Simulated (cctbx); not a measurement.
# Accept or mend?

Cell a = 6.9830 Å, b = 6.9830 Å, c = 16.4530 Å, α = 90.00°, β = 90.00°, γ = 120.00°; space group R3m (no. 160).

Simulated single-crystal data (cctbx): Mo Kα, λ = 0.71073 Å, to d = 0.7 Å, 95 % of the full sphere, strongest reflection 20000 counts, noise from counting, a 6 % proportional error and a noise floor of 4 counts (s.d.); no absorption, and some extinction, which the refinements don't model.

An anisotropic refinement with weights 1/σ² prints:

```text
Rint 0.036, 63 unique reflections to 1.62 A
cycle     R1     wR2    GooF  max shift (A)
   1  0.0276  0.0671   2.779   0.06017
   7  0.0078  0.0192   0.797   0.00033
final R1 0.0078 wR2 0.0192 GooF 0.797  parameters 45  data/parameter 1.4
atom        x        y        z      Ueq    occ   su(xyz)  su(Uiso or U11)
Zn1    0.17444  0.82556  0.83498   0.0118  1.000  0.00106  0.0073
Zn2    0.33333  0.66667  0.66512   0.0193  1.000  0.00119  0.0086
Cr1    0.33333  0.66667  0.17229   0.0087  1.000  0.00192  0.0171  NPD
P1     0.49712  0.50288 -0.00906   0.0304  1.000  0.00322  0.0271
O1     0.33333  0.66667  0.79311   0.0469  1.000  0.00267  0.0410  NPD
O2     0.46910  0.53090  0.10222   0.0307  1.000  0.00480  0.0299  NPD
O3     0.20261  0.79739  0.97938   0.0237  1.000  0.00432  0.0334  NPD
O4     0.19530  0.80470  0.22552   0.0285  1.000  0.00379  0.0232  NPD
O5     0.46595  0.53405  0.35285   0.0208  1.000  0.00505  0.0497  NPD
difference map: max 0.05 min -0.04 rms 0.02
Q1    0.0000  0.0000  0.3024    3    0.05  1.59 A from O3
Q2    0.9973  0.4986  0.3020    9    0.05  0.94 A from O5
Q3    0.0000  0.0000  0.7146    3    0.05  1.67 A from O5
Q4    0.0025  0.5012  0.7910    9    0.04  1.70 A from O4
Q5    0.0029  0.5015  0.7165    9    0.04  1.24 A from O3
Q6    0.0000  0.0000  0.5549    3   -0.00  0.81 A from Cr1
```

Q: Accept it or mend it, and why?

Mend it. The fault: data cut at low resolution. Against the right model at the same level, R1 goes from 0.0206 to 0.0078 and GooF from 0.95 to 0.80 and Cr1, O1, O2, O3, O4 and O5 go non-positive-definite. The atoms are right, but there are too few data for the parameters: R1 flatters and the s.u.s grow. Data per parameter fall from 12.8 to 1.4.

The compound is Zn4CrP3O13. The right model at the same level gives:

```text
Rint 0.045, 577 unique reflections to 0.70 A
cycle     R1     wR2    GooF  max shift (A)
   1  0.0351  0.1063   2.108   0.01954
   2  0.0206  0.0482   0.955   0.00006
final R1 0.0206 wR2 0.0482 GooF 0.955  parameters 45  data/parameter 12.8
atom        x        y        z      Ueq    occ   su(xyz)  su(Uiso or U11)
Zn1    0.17305  0.82695  0.83308   0.0147  1.000  0.00004  0.0001
Zn2    0.33333  0.66667  0.66664   0.0158  1.000  0.00006  0.0002
Cr1    0.33333  0.66667  0.17020   0.0140  1.000  0.00011  0.0002
P1     0.49966  0.50034 -0.00109   0.0215  1.000  0.00030  0.0003
O1     0.33333  0.66667  0.78974   0.0186  1.000  0.00033  0.0011
O2     0.47173  0.52827  0.10177   0.0150  1.000  0.00027  0.0007
O3     0.19977  0.80023  0.97806   0.0249  1.000  0.00029  0.0008
O4     0.19075  0.80925  0.22625   0.0223  1.000  0.00029  0.0009
O5     0.46802  0.53198  0.35338   0.0204  1.000  0.00027  0.0008
Flack x: 0.015(12)
Hooft y: 0.014(15)  Bijvoet pairs: 286
difference map: max 0.29 min -0.78 rms 0.15
Q1    0.2165  0.1082  0.5048    9    0.30  0.99 A from O4
Q2    0.1036  0.0518  0.1626    9    0.30  0.90 A from O1
Q3    0.0820  0.5410  0.3045    9    0.29  0.81 A from O5
Q4    0.1177  0.4003  0.4932   18    0.28  1.34 A from O2
Q5    0.0484  0.2675  0.1807   18    0.27  1.18 A from O4
Q6    0.2360  0.1180  0.9960    9    0.26  1.05 A from O5
```

Isotropic U is held between 0.0001 and 1 Å² by the program, and listed peak heights are interpolated, so they can pass the grid's maximum.

The model is made up (kin elements in a known structure type, no relaxation), so it says nothing on whether the phase exists.

Measured cost of the runs behind these results (cctbx, Zn4CrP3O13), all on 1 thread of Arm Neoverse N1, shared host:

| run | wall time |
| --- | --- |
| refinement | 0.63 s |
| refinement (altered settings) | 0.81 s |

[Middle refinement cycles are left out of these outputs.]

[Logs are printed without paths, hosts, clocks, repeated set-up lines and the standing remarks that a program may print on its own settings, such as how far it seeks lower states.]
